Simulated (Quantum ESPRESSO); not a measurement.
# Ta (Im-3m): electron-phonon coupling

How strong is the electron-phonon coupling in Ta (Im-3m)?

Program: Quantum ESPRESSO 7.5. Level of theory: DFT PBE, scalar-relativistic, plane waves, PseudoDojo norm-conserving pseudopotentials. Results are calculated unless marked as measured.

## (1) Starting point

Symmetry: Im-3m, No. 229, cubic system. The conventional cell has a = 3.303 Å, b = 3.303 Å, c = 3.303 Å, α = 90.00°, β = 90.00°, γ = 90.00°. Ta has 8 Ta at 2.86 Å nearest.

Structure file:

```cif
data_structure
_symmetry_space_group_name_H-M 'Im-3m'
_symmetry_Int_Tables_number 229
_cell_length_a 3.3026
_cell_length_b 3.3026
_cell_length_c 3.3026
_cell_angle_alpha 90.000
_cell_angle_beta 90.000
_cell_angle_gamma 90.000
_cell_volume 36.02
loop_
_atom_site_label
_atom_site_type_symbol
_atom_site_symmetry_multiplicity
_atom_site_Wyckoff_symbol
_atom_site_fract_x
_atom_site_fract_y
_atom_site_fract_z
_atom_site_occupancy
Ta1 Ta 2 a 0.00000 0.00000 0.00000 1
```

## (2) A probe with smearing

A cheap run with smearing and empty bands tells whether the crystal has a gap, which decides between fixed occupations and smearing later on.

probe.in

```
 &control
    calculation='scf',
    prefix='x',
    outdir='./tmp',
    pseudo_dir='./pseudo',
    tprnfor=.true.,
    tstress=.true.,
    verbosity='high',
 /
 &system
    ibrav=0,
    nat=1,
    ntyp=1,
    ecutwfc=58.0,
    occupations='smearing',
    smearing='gaussian',
    degauss=0.01,
 /
 &electrons
    conv_thr=1.0d-07,
    mixing_beta=0.7,
    electron_maxstep=100,
 /
ATOMIC_SPECIES
 Ta    180.9479  Ta.upf
CELL_PARAMETERS angstrom
    -1.651280000    1.651280000    1.651280000
     1.651280000   -1.651280000    1.651280000
     1.651280000    1.651280000   -1.651280000
ATOMIC_POSITIONS crystal
 Ta     0.000000000   0.000000000   0.000000000
K_POINTS automatic
 8 8 8 0 0 0
```

Started as:

```bash
OMP_NUM_THREADS=1 mpirun -n 8 pw.x -nk 8 -in probe.in > probe.out
```

What it wrote:

```text
[banners, grids, parts of the stress and lines that vanish by symmetry left out]
Program PWSCF v.7.5
     Message from routine setup:
     using ibrav=0 with symmetry is DISCOURAGED, use correct ibrav instead
[...]
kinetic-energy cutoff     =      58.0000  Ry
     charge density cutoff     =     232.0000  Ry
     scf convergence threshold =      1.0E-07
[...]
Exchange-correlation= PBE
                           (   1   4   3   4   0   0   0)
[...]
48 Sym. Ops., with inversion, found
[...]
(     0          1          0      )
                  (     0          0          1      )
[...]
(  0.0000000  1.0000000 -0.0000000 )
                  ( -0.0000000 -0.0000000  1.0000000 )
[...]
(     1          0          0      )
                  (    -1         -1         -1      )
[...]
(  1.0000000  0.0000000  0.0000000 )
                  ( -0.0000000 -1.0000000 -0.0000000 )
[...]
(    -1          0          0      )
                  (     0          0         -1      )
[...]
( -1.0000000 -0.0000000  0.0000000 )
                  (  0.0000000  1.0000000 -0.0000000 )
[...]
number of k points=    29  Gaussian smearing, width (Ry)=  0.0100
[...]
End of self-consistent calculation
[...]
the Fermi energy is    18.4777 ev
!    total energy              =    -130.20910958 Ry
[...]
convergence has been achieved in   5 iterations
[...]
atom    1 type  1   force =     0.00000000    0.00000000    0.00000000
[...]
Total force =     0.000000     Total SCF correction =     0.000000
[...]
total   stress  (Ry/bohr**3)                   (kbar)     P=       10.88
[...]
XML data file, charge density, pseudopotentials, collected wavefunctions

   JOB DONE.
```

Run time: 1.2 s. Hardware: 8 MPI ranks of Arm Neoverse V2, shared host; 8.9 s of CPU time.

Numbers from this step:

| Property | Result |
| --- | --- |
| volume per atom | 18.01 Å³ |
| pressure | 1.088 GPa |
| gap on the k-mesh | 0 eV |

No gap opens on this mesh, so smearing is kept; the start stands at 1.1 GPa.

## (3) Relaxing the cell and atoms

The relaxation runs at a cutoff a fifth above that of the response, since stress converges more slowly with the basis than frequencies do. Forces and stress are brought to rest with tight thresholds.

relax.in

```
 &control
    calculation='vc-relax',
    prefix='x',
    outdir='./tmp',
    pseudo_dir='./pseudo',
    tprnfor=.true.,
    tstress=.true.,
    forc_conv_thr=2.0d-05,
    etot_conv_thr=1.0d-07,
    nstep=40,
 /
 &system
    ibrav=0,
    nat=1,
    ntyp=1,
    ecutwfc=70,
    occupations='smearing',
    smearing='mv',
    degauss=0.02,
 /
 &electrons
    conv_thr=1.0d-11,
    mixing_beta=0.7,
    electron_maxstep=100,
 /
 &ions
 /
 &cell
    press_conv_thr=0.2,
 /
ATOMIC_SPECIES
 Ta    180.9479  Ta.upf
CELL_PARAMETERS angstrom
    -1.651280000    1.651280000    1.651280000
     1.651280000   -1.651280000    1.651280000
     1.651280000    1.651280000   -1.651280000
ATOMIC_POSITIONS crystal
 Ta     0.000000000   0.000000000   0.000000000
K_POINTS automatic
 16 16 16 0 0 0
```

Started as:

```bash
OMP_NUM_THREADS=1 mpirun -n 8 pw.x -nk 8 -in relax.in > relax.out
```

What it wrote:

```text
[banners, grids, parts of the stress and lines that vanish by symmetry left out]
[banner, memory and clock lines left out]
Program PWSCF v.7.5

[...]
kinetic-energy cutoff     =      70.0000  Ry
     charge density cutoff     =     280.0000  Ry
     scf convergence threshold =      1.0E-11
[...]
energy convergence thresh.=      1.0E-07
     force convergence thresh. =      2.0E-05
     press convergence thresh. =      2.0E-01
     Exchange-correlation= PBE
                           (   1   4   3   4   0   0   0)
[...]
48 Sym. Ops., with inversion, found
[...]
number of k points=   145  Marzari-Vanderbilt smearing, width (Ry)=  0.0200
[...]
End of self-consistent calculation
[...]
the Fermi energy is    18.4484 ev
!    total energy              =    -130.20666369 Ry
[...]
convergence has been achieved in   7 iterations
[...]
atom    1 type  1   force =     0.00000000    0.00000000    0.00000000
     Total force =     0.000000     Total SCF correction =     0.000000
[...]
total   stress  (Ry/bohr**3)                   (kbar)     P=       31.25
[...]
number of bfgs steps    =   0
[...]
CELL_PARAMETERS (angstrom)
[...]
ATOMIC_POSITIONS (crystal)
Ta               0.0000000000        0.0000000000        0.0000000000
[...]
New effective cutoffs (rho, wfc):  276.80   69.26
[...]
End of self-consistent calculation
[...]
the Fermi energy is    18.1174 ev
!    total energy              =    -130.20686508 Ry
[...]
convergence has been achieved in   6 iterations
[...]
atom    1 type  1   force =     0.00000000    0.00000000    0.00000000
     Total force =     0.000000     Total SCF correction =     0.000000
[...]
total   stress  (Ry/bohr**3)                   (kbar)     P=       -0.44
[...]
number of bfgs steps    =   1
[...]
CELL_PARAMETERS (angstrom)
[...]
ATOMIC_POSITIONS (crystal)
Ta               0.0000000000        0.0000000000        0.0000000000
[...]
New effective cutoffs (rho, wfc):  276.84   69.27
[...]
End of self-consistent calculation
[...]
the Fermi energy is    18.1220 ev
!    total energy              =    -130.20686512 Ry
[...]
convergence has been achieved in   4 iterations
[...]
atom    1 type  1   force =     0.00000000    0.00000000    0.00000000
     Total force =     0.000000     Total SCF correction =     0.000000
[...]
total   stress  (Ry/bohr**3)                   (kbar)     P=       -0.01
[...]
bfgs converged in   3 scf cycles and   2 bfgs steps
[...]
End of BFGS Geometry Optimization
     Final enthalpy           =    -130.2068651204 Ry
     File ./tmp/x.bfgs deleted, as requested
[...]
CELL_PARAMETERS (angstrom)
[...]
ATOMIC_POSITIONS (crystal)
Ta               0.0000000000        0.0000000000        0.0000000000
[...]
Final scf calculation at the relaxed structure.
[...]
kinetic-energy cutoff     =      70.0000  Ry
     charge density cutoff     =     280.0000  Ry
     scf convergence threshold =      1.0E-13
[...]
press convergence thresh. =      2.0E-01
     Exchange-correlation= PBE
                           (   1   4   3   4   0   0   0)
[...]
48 Sym. Ops., with inversion, found
[...]
number of k points=   145  Marzari-Vanderbilt smearing, width (Ry)=  0.0200
[...]
c_bands:  1 eigenvalues not converged
[...]
End of self-consistent calculation
[...]
the Fermi energy is    18.1220 ev
!    total energy              =    -130.20686713 Ry
[...]
convergence has been achieved in   9 iterations
[...]
atom    1 type  1   force =     0.00000000    0.00000000    0.00000000
     Total force =     0.000000     Total SCF correction =     0.000000
[...]
total   stress  (Ry/bohr**3)                   (kbar)     P=        0.00
[...]
XML data file, charge density, pseudopotentials, collected wavefunctions
```

Run time: 13 s. Hardware: 8 MPI ranks.

Relaxation path:

| step | energy less that of the first step (eV) | largest force (eV/Å) | pressure (GPa) | volume (Å³) |
| --- | --- | --- | --- | --- |
| 1 | 0.0000 | 0.0000 | 3.12 | 18.01 |
| 2 | -0.0027 | 0.0000 | -0.04 | 18.30 |
| 3 | -0.0027 | 0.0000 | 0.00 | 18.29 |
| 4 | -0.0028 | 0.0000 | 0.00 | 18.29 |

| conventional cell, symmetrised | before | after | change |
| --- | --- | --- | --- |
| a (Å) | 3.303 | 3.320 | +0.5 % |
| b (Å) | 3.303 | 3.320 | +0.5 % |
| c (Å) | 3.303 | 3.320 | +0.5 % |
| volume (Å³/atom) | 18.01 | 18.29 | +1.6 % |

The relaxed structure:

```
Ta
1.0
    -1.65993    1.65993    1.65993
     1.65993   -1.65993    1.65993
     1.65993    1.65993   -1.65993
Ta
1
Cartesian
  0.0000 0.0000 0.0000
```

The last row of the table of steps is pw.x's closing run on a basis chosen anew for the final cell, so its energy can jump.

Read from the output:

```yaml
volume_per_atom: 18.29 Å³
pressure: 0 GPa
```

The volume changes by +1.6 % from the cell with which this run began.

## (4) Self-consistent run for the response

The response is built on this ground state, so it is converged far tighter than an energy would need. Smearing stays on, as the first look found no gap above 0.3 eV.

scf.in

```
 &control
    calculation='scf',
    prefix='x',
    outdir='./tmp',
    pseudo_dir='./pseudo',
    tprnfor=.true.,
    tstress=.true.,
 /
 &system
    ibrav=0,
    nat=1,
    ntyp=1,
    ecutwfc=58.0,
    occupations='smearing',
    smearing='mv',
    degauss=0.02,
 /
 &electrons
    conv_thr=1.0d-12,
    mixing_beta=0.7,
    electron_maxstep=100,
 /
ATOMIC_SPECIES
 Ta    180.9479  Ta.upf
CELL_PARAMETERS angstrom
    -1.659927215    1.659927215    1.659927215
     1.659927215   -1.659927215    1.659927215
     1.659927215    1.659927215   -1.659927215
ATOMIC_POSITIONS crystal
 Ta     0.000000000   0.000000000   0.000000000
K_POINTS automatic
 16 16 16 0 0 0
```

Started as:

```bash
OMP_NUM_THREADS=1 mpirun -n 8 pw.x -nk 8 -in scf.in > scf.out
```

What it wrote:

```text
[banners, grids, parts of the stress and lines that vanish by symmetry left out]
[banner, memory and clock lines left out]
Program PWSCF v.7.5

[...]
kinetic-energy cutoff     =      58.0000  Ry
     charge density cutoff     =     232.0000  Ry
     scf convergence threshold =      1.0E-12
[...]
Exchange-correlation= PBE
                           (   1   4   3   4   0   0   0)
[...]
48 Sym. Ops., with inversion, found
[...]
number of k points=   145  Marzari-Vanderbilt smearing, width (Ry)=  0.0200
[...]
End of self-consistent calculation
[...]
the Fermi energy is    18.1220 ev
!    total energy              =    -130.20683633 Ry
[...]
convergence has been achieved in   8 iterations
[...]
atom    1 type  1   force =     0.00000000    0.00000000    0.00000000
     Total force =     0.000000     Total SCF correction =     0.000000
[...]
total   stress  (Ry/bohr**3)                   (kbar)     P=       -0.01
[...]
XML data file, charge density, pseudopotentials, collected wavefunctions
```

Elapsed: 3.7 s, on 8 MPI ranks.

Read from the output:

```
pressure : -0.001 GPa
```

The cell stands at -0.001 GPa, close enough for phonons.

## (5) Levels on a dense mesh

The coupling is a sum over pairs of states at the Fermi level and needs a much denser mesh than the density does.

scf_fit.in, as its differences from scf.in of step 4:

```diff
@@ -16,5 +16,6 @@
     degauss=0.02,
+    la2F=.true.,
  /
  &electrons
-    conv_thr=1.0d-12,
+    conv_thr=1.0d-10,
     mixing_beta=0.7,
@@ -31,2 +32,2 @@
 K_POINTS automatic
- 16 16 16 0 0 0
+ 48 48 48 0 0 0
```

Started as:

```bash
OMP_NUM_THREADS=1 mpirun -n 8 pw.x -nk 8 -in scf_fit.in > scf_fit.out
```

What it wrote:

```text
[banners, grids, parts of the stress and lines that vanish by symmetry left out]
[banner, memory and clock lines left out]
Program PWSCF v.7.5

[...]
kinetic-energy cutoff     =      58.0000  Ry
     charge density cutoff     =     232.0000  Ry
     scf convergence threshold =      1.0E-10
[...]
Exchange-correlation= PBE
                           (   1   4   3   4   0   0   0)
[...]
48 Sym. Ops., with inversion, found
[...]
number of k points=  2769  Marzari-Vanderbilt smearing, width (Ry)=  0.0200
[...]
End of self-consistent calculation
[...]
the Fermi energy is    18.1239 ev
!    total energy              =    -130.20695333 Ry
[...]
convergence has been achieved in   7 iterations
[...]
atom    1 type  1   force =     0.00000000    0.00000000    0.00000000
     Total force =     0.000000     Total SCF correction =     0.000000
[...]
total   stress  (Ry/bohr**3)                   (kbar)     P=       -1.57
[...]
XML data file, charge density, pseudopotentials, collected wavefunctions
```

Wall time 48 s (8 MPI ranks).

Read from the output:

```
pressure : -0.157 GPa
```

## (6) Ground state

The run on the dense mesh left its levels for the electron-phonon sums; ph.x needs the ground state on the coarse mesh, so pw.x runs once more in the same folder.

scf.in is that of step 4.

Started as:

```bash
OMP_NUM_THREADS=1 mpirun -n 8 pw.x -nk 8 -in scf.in > scf.out
```

What it wrote:

```text
[banners, grids, parts of the stress and lines that vanish by symmetry left out]
[banner, memory and clock lines left out]
Program PWSCF v.7.5

[...]
kinetic-energy cutoff     =      58.0000  Ry
     charge density cutoff     =     232.0000  Ry
     scf convergence threshold =      1.0E-12
[...]
Exchange-correlation= PBE
                           (   1   4   3   4   0   0   0)
[...]
48 Sym. Ops., with inversion, found
[...]
number of k points=   145  Marzari-Vanderbilt smearing, width (Ry)=  0.0200
[...]
End of self-consistent calculation
[...]
the Fermi energy is    18.1220 ev
!    total energy              =    -130.20683633 Ry
[...]
convergence has been achieved in   8 iterations
[...]
atom    1 type  1   force =     0.00000000    0.00000000    0.00000000
     Total force =     0.000000     Total SCF correction =     0.000000
[...]
total   stress  (Ry/bohr**3)                   (kbar)     P=       -0.01
[...]
XML data file, charge density, pseudopotentials, collected wavefunctions
```

The job ended after 3.7 s (8 MPI ranks).

Numbers from this step:

- pressure: -0.001 GPa

(Continued in part 2 of 3.)

[Host names and launcher messages were left out of these logs when they were recorded.]

[Logs are printed without paths, hosts, clocks, repeated set-up lines and the standing remarks that a program may print on its own settings, such as how far it seeks lower states.]

[Hosts, paths, dates, database ids (printed as entryN), source tags and the programs' standing remarks are cut or masked in the printed files.]
